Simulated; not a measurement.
# Quasiparticle gap of MoS2/WS2 (heterobilayer), part 2 of 2

Wanted: the gap of MoS2/WS2 (heterobilayer) with a many-body correction, and the time that it takes.

HSE06, then G0W0 on it, plane waves, PAW. Known limits of the many-body steps: finite bands, screening cutoff and k mesh; no spin-orbit coupling in G0W0.

So far. Step 2 (HSE06 levels on the mesh and at listed points): Over mesh and listed points the gap is 1.659 eV, from k = Γ to k = (0.333, 0.333, 0.000). The least direct gap found is 2.263 eV, at k = (0.333, 0.333, 0.000). The program's warnings for this run: metallic iterate.

In doubt: masses and optical values from hybrid runs of this build are listed as unsure (step 3), which bears on the screening that GW takes from such a start.

### Step 3. The quasiparticle correction

G0W0 replaces the xc potential by a self-energy built once from the orbitals of the start. Levels are corrected in the window of bands that the input names, at points of the mesh.

This step: G0W0 on HSE06, plane waves, PAW.

input.yaml

```yaml
crystal:
  lattice:
    - [3.1191152314, 0.0, 0.0]
    - [-1.5595576157, 2.7012330277, 0.0]
    - [0.0, 0.0, 41.1]
  atoms:
    - { symbol: Mo, position: [0.3333333333, 0.6666666667, 0.4289241179] }
    - { symbol: S, position: [0.6666666667, 0.3333333333, 0.4668383711] }
    - { symbol: S, position: [0.6666666667, 0.3333333333, 0.3908891087] }
    - { symbol: W, position: [0.6666666667, 0.3333333333, 0.5708371554] }
    - { symbol: S, position: [0.0, 0.0, 0.6091108913] }
    - { symbol: S, position: [0.0, 0.0, 0.5325929808] }
  periodic: [true, true, false]
kpoints:
  mp_grid: { grid: [9, 9, 1] }
hamiltonian:
  xc: hse06
  pseudopotentials: { kind: paw, paw: { folder: "./paw" } }
scf:
  occupations: { method: fixed }
gw:
  n_empty_bands: 312
  ecut_chi: 54
  qp_bands: [v2, c2]
  qp_kpoints: band_edges
  screening: { model: contour_deformation }
```

The run is started by

```console
> dft run input.yaml --threads 3 --pin off --max-ram 92160MiB --backend cuda --events-out ev --progress --plain --runs-dir out --devices 1 --max-vram 13GiB
```

Numbers of over 12 decimals in the logs are rounded to 6 here.

Log:

```text
GPUs: using 1 of 1 available (devices: 1).
[...]
GPU FFT provider: cuFFT
GPU libraries: cuBLAS 13.8.2, cuFFT 12.4.0, cuSOLVER 12.3.4
Crystal: 6 atoms, lattice volume = 346.286 Å³
Basis set: ecut = 420 eV, 6713 PW (Γ)
Bands: 32, of which v1, the nominal top of the filled ones, is band 26 counted from 1 (25 counted from 0)
Symmetry: 6 space group operations
[...]
k-points: 12 of 81 (time reversal used)
[...]
GPU buffer pool allocated for 165888 grid points (all kernels)
[...]
SCF iter  15: F=-18955.127409 eV  HF=-18955.127411 eV  |F-HF|=1.59e-6  |Δ(HF+E_count)|=   1.23e-5  Δρ=4.64e-5  dr2=5.03e-6  ethr=3.41e-7  ⟨swp⟩=2.9  Hψ=875  notcnv=0
SCF 1 stopped early in 15 iterations: F = -18955.127409 eV  dr2 = 5.03e-6
[...]
GPU FFT provider: cuFFT
GPU libraries: cuBLAS 13.8.2, cuFFT 12.4.0, cuSOLVER 12.3.4
[...]
GPU buffer pool allocated for 165888 grid points (all kernels)
[...]
Frozen-core exchange: fock
SCF iter   1: F=—  HF=-18960.232919 eV  |F-HF|=—  |Δ(HF+E_count)|=         —  Δρ=5.10e-3  dr2=1.69e-1  ethr=9.67e-8  ⟨swp⟩=9.8  Hψ=2604  notcnv=0
[...]
SCF iter   8: F=-18960.209239 eV  HF=-18960.209248 eV  |F-HF|=8.22e-6  |Δ(HF+E_count)|=   7.32e-5  Δρ=4.84e-5  dr2=1.49e-5  ethr=8.97e-8  ⟨swp⟩=4.1  Hψ=1189  notcnv=0
SCF 2 stopped early in 8 iterations: F = -18960.209239 eV  dr2 = 1.49e-5
[...]
hybrid outer 1: dexx = +1.797e-2 eV, tail = 4.95e-5 eV
GPU FFT provider: cuFFT
GPU libraries: cuBLAS 13.8.2, cuFFT 12.4.0, cuSOLVER 12.3.4
GPU buffer pool allocated for 165888 grid points (all kernels)
[...]
Frozen-core exchange: fock
SCF iter   1: F=—  HF=-18960.209275 eV  |F-HF|=—  |Δ(HF+E_count)|=         —  Δρ=3.32e-5  dr2=5.04e-6  ethr=4.76e-7  ⟨swp⟩=3.0  Hψ=876  notcnv=0
[...]
SCF iter   5: F=-18960.209276 eV  HF=-18960.209276 eV  |F-HF|=1.49e-8  |Δ(HF+E_count)|=   4.31e-8  Δρ=1.23e-6  dr2=2.72e-8  ethr=3.60e-11  ⟨swp⟩=3.8  Hψ=1817  notcnv=0
eigensolver tolerance schedule: the retry pair's looser diagonalisation over-reported the residual by 0.18 of it (diagonalisation noise at 0.19 of the residual, at the tolerance the schedule requests for it); recorded, not acted on — ethr = c·dr2/N_el stays at c = 1.0e-1
SCF 3 converged in 5 iterations: F = -18960.209276 eV  dr2 = 2.72e-8
[...]
NSCF: frozen V_eff on 12 k-points
Exchange-term sweep: 0 of 12 (spin, k) points
Exchange-term sweep: 1 of 12 (spin, k) points
Exchange-term sweep: 2 of 12 (spin, k) points
Exchange-term sweep: 3 of 12 (spin, k) points
Exchange-term sweep: 4 of 12 (spin, k) points
Exchange-term sweep: 5 of 12 (spin, k) points
Exchange-term sweep: 6 of 12 (spin, k) points
Exchange-term sweep: 7 of 12 (spin, k) points
Exchange-term sweep: 8 of 12 (spin, k) points
Exchange-term sweep: 9 of 12 (spin, k) points
Exchange-term sweep: 10 of 12 (spin, k) points
Exchange-term sweep: 11 of 12 (spin, k) points
Exchange-term sweep: 12 of 12 (spin, k) points
G₀W₀ screening: q 1/12
[... further progress lines ...]
[...]
Free energy (F): -18960.209276 eV
Frozen-core exchange: fock
[...]
Internal energy: -18960.209276 eV  (E = F + TS)
E sigma→0 (E₀):  -18960.209276 eV
Fermi energy:    -5.551059 eV
[...]
--- Band table (eV; the first three rows and the last of 12) ---
  k-point 0: bands = [... 22 lower, -7.8845, -7.8845, -6.6748, -5.5511, -2.6508, -2.6508, -2.3980]
  k-point 1: bands = [... 22 lower, -7.8803, -7.4072, -6.7204, -5.9499, -2.8770, -2.7901, -2.6858]
  k-point 2: bands = [... 22 lower, -8.2365, -7.6271, -7.1258, -6.9317, -3.5095, -3.1000, -3.0087]
  k-point 11: bands = [... 22 lower, -9.1304, -8.8549, -6.2416, -6.1554, -3.8918, -3.5667, -2.4820]
  the weakly bound empty levels are not read free of the cell's end (exact_exchange)
  guard bands above this table: 3 of the run's 32 bands. The solve was not asked for them (output.publish_guard_bands: true or output.eigenvalues: true publishes all)
--- G₀W₀: contour deformation, 7 samples at zero and on the imaginary axis and 2 off it, 81 q-points, 312 empty bands' worth ---
  eigenvalues of the whole cell's RPA ε∞ on this k-mesh (on a slab, of 1 + 4πα/V) = 1.2372, 4.1364, 4.1364; static W/v taken at q = 0 is 0.417856
  bands read: the sum over 338 bands ends inside a degenerate multiplet in 1 slot, whose members it reads at an even weight; the widest, k=0: bands 338 to 339 (counted from 1) at 1/2 each
  gw.qp_kpoints: band_edges: 9 of 12 stored k-points solved, in 1 pass; an edge of the gap read off the rows below is read off those points alone
    valence top: of the k-points left out ik 8 came nearest to being solved in a further pass, in band 26 (counted from 1, as in the quasiparticle table): it holds the edge there only if its correction is more favourable than any solved in that band by at least 1.121 eV; those differ by 0.161 eV
    conduction bottom: of the k-points left out ik 3 came nearest to being solved in a further pass, in band 27 (counted from 1, as in the quasiparticle table): it holds the edge there only if its correction is more favourable than any solved in that band by at least 0.464 eV; those differ by 0.213 eV
    ik  band        ε_KS         Σx   Σc(E_QP)       V_xc       Z   E_QP_lin       E_QP  E_QP is
     0    25     -6.6748   -18.5537     1.2141   -17.6320  0.7694    -6.3836    -6.3825  root
     0    26     -5.5511   -19.3738     0.9429   -18.7840  0.7785    -5.1991    -5.1979  root
     0    27     -2.6508   -13.5851    -3.6624   -17.8891  0.7700    -2.0021    -2.0093  root
     0    28     -2.6508   -13.5851    -3.6624   -17.8891  0.7700    -2.0021    -2.0093  root
     1    25     -6.7204   -18.8097     1.2541   -17.8739  0.7690    -6.4033    -6.4020  root
     1    26     -5.9499   -19.3546     1.0923   -18.6232  0.7766    -5.5904    -5.5890  root
     1    27     -2.8770   -13.3371    -3.5346   -17.4567  0.7660    -2.2858    -2.2921  root
     1    28     -2.7901   -13.5295    -3.7294   -17.8850  0.7721    -2.1573    -2.1639  root
     2    25     -7.1258   -19.1287     1.3999   -18.0782  0.7667    -6.7781    -6.7763  root
     2    26     -6.9317   -19.2629     1.3755   -18.2727  0.7680    -6.5483    -6.5464  root
     2    27     -3.5095   -13.1765    -3.4367   -17.1721  0.7756    -2.9459    -2.9507  root
     2    28     -3.1000   -14.2404    -3.5317   -18.4179  0.7641    -2.4470    -2.4544  root
     5    25     -6.9359   -19.2084     1.3517   -18.2174  0.7667    -6.5769    -6.5752  root
     5    26     -6.6379   -19.3517     1.3146   -18.4098  0.7719    -6.2669    -6.2652  root
     5    27     -3.4652   -13.1417    -3.3663   -17.0653  0.7765    -2.9032    -2.9079  root
     5    28     -3.1713   -13.5660    -3.4750   -17.6488  0.7705    -2.5574    -2.5636  root
     6    25     -7.3017   -19.5445     1.5066   -18.4497  0.7630    -6.8923    -6.8899  root
     6    26     -7.2630   -19.5581     1.4801   -18.4663  0.7661    -6.8768    -6.8747  root
     6    27     -3.7608   -13.3822    -3.3529   -17.3067  0.7778    -3.1845    -3.1892  root
     6    28     -3.3502   -13.8762    -3.5502   -18.0338  0.7729    -2.7370    -2.7428  root
     7    25     -7.1278   -19.0028     1.4966   -17.8092  0.7756    -6.8261    -6.8248  root
     7    26     -7.0428   -19.2726     1.4220   -18.2717  0.7649    -6.6241    -6.6217  root
     7    27     -3.4139   -14.5379    -3.6233   -18.8003  0.7670    -2.7681    -2.7748  root
     7    28     -2.8917   -14.9958    -3.8367   -19.4519  0.7653    -2.2654    -2.2724  root
     9    25     -7.1251   -19.4010     1.3628   -18.4279  0.7661    -6.7374    -6.7353  root
     9    26     -7.0205   -19.4831     1.3318   -18.5408  0.7681    -6.6330    -6.6311  root
     9    27     -3.6893   -13.7183    -3.3622   -17.6644  0.7767    -3.1005    -3.1055  root
     9    28     -3.0347   -13.7011    -3.5072   -17.7821  0.7745    -2.4554    -2.4609  root
    10    25     -6.6208   -18.9036     0.9905   -18.2455  0.7743    -6.2896    -6.2883  root
    10    26     -6.5830   -19.0435     0.9752   -18.4357  0.7718    -6.2172    -6.2157  root
    10    27     -3.5071   -15.7601    -3.4924   -19.9784  0.7619    -2.7725    -2.7812  root
    10    28     -3.0448   -15.4310    -3.4725   -19.5129  0.7760    -2.4296    -2.4354  root
    11    25     -6.2416   -19.1824     0.6487   -18.9561  0.7682    -5.8209    -5.8192  root
    11    26     -6.1554   -18.7387     0.7129   -18.2860  0.7824    -5.8959    -5.8952  root
    11    27     -3.8918   -16.0887    -3.2720   -20.1314  0.7654    -3.1124    -3.1211  root
    11    28     -3.5667   -15.7290    -3.2283   -19.6011  0.7827    -2.9174    -2.9229  root
```

Wall time 3.2 min (1 × NVIDIA H100 80GB HBM3 (shared by 6 runs) with 3 threads of AMD EPYC 7R13 (Zen 3), shared host); peak memory 2.8 GiB.

This step gave:

```
bands summed                                    : 338
plane waves in the screening matrix             : 283
q-points in the mesh                            : 81
G0W0 gap over the corrected points              : 2.009 eV
k of the valence top                            : 0, 0, 0
k of the conduction bottom                      : 0.1111, 0.2222, 0
starting gap on the mesh                        : 1.659 eV
Z at the valence top                            : 0.7785
Z at the conduction bottom                      : 0.7778
least direct G0W0 gap over the corrected points : 2.698 eV
```

Over 9 of 12 irreducible mesh points the G0W0 gap is 2.009 eV, from k = Γ to k = (0.111, 0.222, 0.000). The HSE06 gap of this run on the mesh is 1.659 eV. Other states bound it: the two that bound the G0W0 gap lie 1.790 eV apart in HSE06, so state for state the correction is 2.009 − 1.790 = +0.219 eV, while gap against gap it is 2.009 − 1.659 = +0.350 eV. The program's warnings for this run: metallic iterate.

Labels follow the order of the start: v1 is the top filled band, c1 the lowest empty one; levels that stay degenerate share a row, the window can cut a multiplet, doubted levels are not marked in this list, bands outside the window were not corrected, and the list may be a part of the corrected levels. The levels before and after the correction (eV, zero at the valence-band top of each column):

|  | conduction bottom | valence top |
| --- | --- | --- |
| HSE06 | 1.66 | 0.00 |
| G0W0 | 2.01 | 0.00 |

|  | level | occupation | energy (eV) |
| --- | --- | --- | --- |
| HSE06 | Γ v2 | 2 | -1.124 |
| HSE06 | Γ v1 | 2 | 0.000 |
| HSE06 | Γ c1-c2 | 0 | 2.900 |
| HSE06 | (0.111 0.222 0) v2 | 2 | -1.751 |
| HSE06 | (0.111 0.222 0) v1 | 2 | -1.712 |
| HSE06 | (0.111 0.222 0) c1 | 0 | 1.790 |
| HSE06 | (0.111 0.222 0) c2 | 0 | 2.201 |
| G0W0 | Γ v2 | 2 | -1.185 |
| G0W0 | Γ v1 | 2 | 0.000 |
| G0W0 | Γ c1-c2 | 0 | 3.189 |
| G0W0 | (0.111 0.222 0) v2 | 2 | -1.692 |
| G0W0 | (0.111 0.222 0) v1 | 2 | -1.677 |
| G0W0 | (0.111 0.222 0) c1 | 0 | 2.009 |
| G0W0 | (0.111 0.222 0) c2 | 0 | 2.455 |

The parts of the quasiparticle energy for the two states that bound the G0W0 gap, in eV on the run's own scale (QP = start + Σx + Σc − Vxc, with Σc at the quasiparticle energy):

| edge | k | band | start | Σx | Σc | Vxc | Z | QP |
| --- | --- | --- | --- | --- | --- | --- | --- | --- |
| valence top | Γ | 26 | −5.551 | −19.374 | 0.943 | −18.784 | 0.778 | −5.198 |
| conduction bottom | (0.111, 0.222, 0.000) | 27 | −3.761 | −13.382 | −3.353 | −17.307 | 0.778 | −3.189 |

For a hybrid start, Vxc holds its share of exact exchange.

### Step 4. Side by side

Each gap is the least one over the points named; times are wall times on shared hosts, not benchmarks. A G0W0 time includes the run's own self-consistent start. Runs with listed points see these and the mesh alone, so an edge that moves elsewhere is missed.

| level | mesh | files, cutoff | bands summed, screening | points | gap (eV) | valence top | conduction bottom | least direct gap (eV) | time |
| --- | --- | --- | --- | --- | --- | --- | --- | --- | --- |
| HSE06 | 9×9×1 | soft_1 PAW, 420 eV | - | mesh and listed points | 1.659 | Γ | (0.333, 0.333, 0.000) | 2.263 | 44 s |
| G0W0@HSE06 | 9×9×1 | soft_1 PAW, 420 eV | 338, 54 eV | 9 of 12 irreducible mesh points | 2.009 | Γ | (0.111, 0.222, 0.000) | 2.698 | 3.2 min |

### Step 5. What came out

| Quantity | Value |
| --- | --- |
| HSE06 gap over mesh and listed points | 1.659 eV, from k = Γ to k = (0.333, 0.333, 0.000) |
| G0W0@HSE06 gap over 9 of 12 irreducible mesh points | 2.009 eV, from k = Γ to k = (0.111, 0.222, 0.000) |
| GW settings | 9×9×1 mesh, 312 empty bands, screening to 54 eV |
| known limits | finite bands, screening cutoff and k mesh; no spin-orbit coupling in G0W0 |

**Reading.** Over 9 of 12 irreducible mesh points the G0W0 gap is 2.009 eV, from k = Γ to k = (0.111, 0.222, 0.000). The HSE06 gap of this run on the mesh is 1.659 eV. Other states bound it: the two that bound the G0W0 gap lie 1.790 eV apart in HSE06, so state for state the correction is 2.009 − 1.790 = +0.219 eV, while gap against gap it is 2.009 − 1.659 = +0.350 eV. The valence state moves by −5.198 − (−5.551) = +0.353 eV and the conduction state by −3.189 − (−3.761) = +0.572 eV, on the run's own scale; how far single levels stand from their limit in bands is not shown. Both edges that HSE06 shows over mesh and listed points lie at k points where levels were corrected. G0W0 has the conduction bottom at another k point than that. Levels at other points were not corrected, so a lower G0W0 gap elsewhere in the zone is not ruled out. No second run with other bands and screening cutoff is shown, so the distance to the basis limit is not known. On another start, G0W0@PBEsol runs of this series (9×9×1 mesh, soft_1 PAW; not shown as steps) give 1.745 eV with 304 bands and 50 eV and 1.806 eV with 697 bands and 90 eV. G0W0 on other starts in this series, not shown as steps and not all at these settings: 1.745 eV on PBEsol (9×9×1, soft_1 PAW, 304 bands, 50 eV). Two runs of this series at another level, not shown as steps, test spin-orbit coupling. PBEsol+SOC against PBEsol: 1.031 − 1.106 = −0.075 eV, with the same mesh, set of files (read in its fully relativistic form for the spin-orbit run) and cutoff, and both edges at the same k points. The spin-orbit run sees mesh and listed points alone, so its gap is an upper bound: the coupling can move an edge off these points, the more so as this crystal has no centre of inversion, and the change over the zone, its sign included where it is small, is not known. What spin-orbit coupling does to the G0W0 levels was not computed, so no sum with the G0W0 gap is formed. For the G0W0 step: the program's warnings for this run: metallic iterate. The G0W0 runs are scalar-relativistic. No pair of G0W0 runs that differ in the mesh alone is shown (9×9×1 is a supercell whose nearest images lie 28 Å apart), so the error from the mesh is not known here. G0W0 is shown with one set of atomic data (soft_1 PAW), so the error from the files is not known here.

[Paths, hosts, dates, memory and timing lines, banners, echoed tables and standing remarks are left out of the program output.]

[Logs are printed without paths, hosts, clocks, repeated set-up lines and the standing remarks that a program may print on its own settings, such as how far it seeks lower states.]

[Runs of the session that timed out or met a known fault of the program may be left out.]

[Cells called generated may have been cut or substituted from an entry of the Crystallography Open Database or the Materials Project.]

[Hosts, paths, dates, database ids (printed as entryN), source tags and the programs' standing remarks are cut or masked in the printed files.]
